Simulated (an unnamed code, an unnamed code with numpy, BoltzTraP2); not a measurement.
# KZnCl3 (invented, perovskite type): Seebeck coefficient, 600 K against p-type doping, fitted and tested on a withheld row

System: KZnCl3 (invented, perovskite type), 1 K, 1 Zn and 3 Cl in the cell, space group Pm-3m. Cell as run: a = 4.867, b = 4.867, c = 4.867 Å, angles 90.0, 90.0, 90.0°, 5 atoms. From the study “Carriers in KZnCl3 (invented, perovskite type)”.

Method: DFT PBEsol, scalar-relativistic, plane waves, PAW (unnamed code). Settings shared by all rows: cutoff 420 eV. Semilocal functionals usually give gaps that are too small, and light masses that are too light along with them. The structure was built on a prototype and is not known to exist; its stability against other structures was not tested. Without spin–orbit coupling the valence top is threefold; the coupling would split off one band and change the heavy-hole masses.

Boltzmann transport in rigid bands with a constant relaxation time, without phonon drag. Mean of the diagonal.

Results; the value marked ? is withheld:

```
p-type doping (cm⁻³)  Seebeck coefficient, 600 K (μV/K)
            1.000e17                                  ?
            1.000e18                              846.6
            3.000e18                              752.0
            1.000e19                              648.2
            3.000e19                              553.5
            1.000e20                              449.8
            3.000e20                              355.2
            1.000e21                              251.6
```

Q: Choose a law, fit it, and give the withheld Seebeck coefficient, 600 K (p-type doping = 1.000e17 cm⁻³).

**Law.** For a non-degenerate semiconductor the Seebeck coefficient moves by (k/e) ln 10 = 198 μV/K for each decade of carriers, a straight line in log10 n. Only rows with |S| over 200 μV/K (a picked bound, near the onset of degeneracy) and past any maximum of |S| are used. In symbols, S = c0 + c1 log10 n, with Seebeck coefficient, 600 K in μV/K.

**Fit.** Least squares on 7 rows: the means are 19.4901 for log10 n and 550.986 for the value; the sums about the means are Sxx = 7.00091 and Sxy = -1388.68. So c1 = Sxy/Sxx = -198.357 and c0 = 550.986 − c1 × 19.4901 = 4416.99.

| p-type doping (cm⁻³) | log10 n | computed | fit | computed − fit |
| --- | --- | --- | --- | --- |
| 1.000e18 | 18 | 846.6 | 846.56 | 0.04 |
| 3.000e18 | 18.477 | 752.0 | 751.95 | 0.05 |
| 1.000e19 | 19 | 648.2 | 648.21 | -0.01 |
| 3.000e19 | 19.477 | 553.5 | 553.59 | -0.09 |
| 1.000e20 | 20 | 449.8 | 449.85 | -0.05 |
| 3.000e20 | 20.477 | 355.2 | 355.23 | -0.03 |
| 1.000e21 | 21 | 251.6 | 251.49 | 0.11 |

The slope is -198 μV/K a decade, 100 % of the non-degenerate 198.

**Prediction.** At p-type doping = 1.000e17 cm⁻³, log10 n = 17, so the law predicts 1044.92 μV/K. The computed value is 1045.0 μV/K, 0.08 above the prediction (under 0.1 % of it). The row lies beyond the fitted rows, so this is an extrapolation. The miss is 1.3 times the rms residual of the fit, 0.06.

Wall times in the study that this comes from, which may hold more runs than are used here (unnamed code, PBEsol, KZnCl3, 5 atoms, cutoff 420 eV), all on 4 threads of Intel Xeon Platinum 8259CL at 2.50GHz (Skylake/Cascade Lake), shared host:

| run | k-mesh | dense mesh | runs | wall time |
| --- | --- | --- | --- | --- |
| SCF | 4×4×4 | – | 1 | 0.9 s |
| cell relaxation | 6×6×6 | – | 3 | 2.4 to 7.8 s each |
| SCF | 6×6×6 | – | 1 | 0.82 s |
| SCF, dense-mesh levels and bands, from a saved state | 6×6×6 | 10×10×10 | 1 | 3.3 s |
| SCF and states at listed k-points, from a saved state | 6×6×6 | – | 1 | 3.9 s |

[Launcher and loader lines and one remark on files are left out of these logs.]

[Logs are printed without paths, hosts, clocks, repeated set-up lines and the standing remarks that a program may print on its own settings, such as how far it seeks lower states.]

[Hosts, paths, dates, database ids (printed as entryN), source tags and the programs' standing remarks are cut or masked in the printed files.]
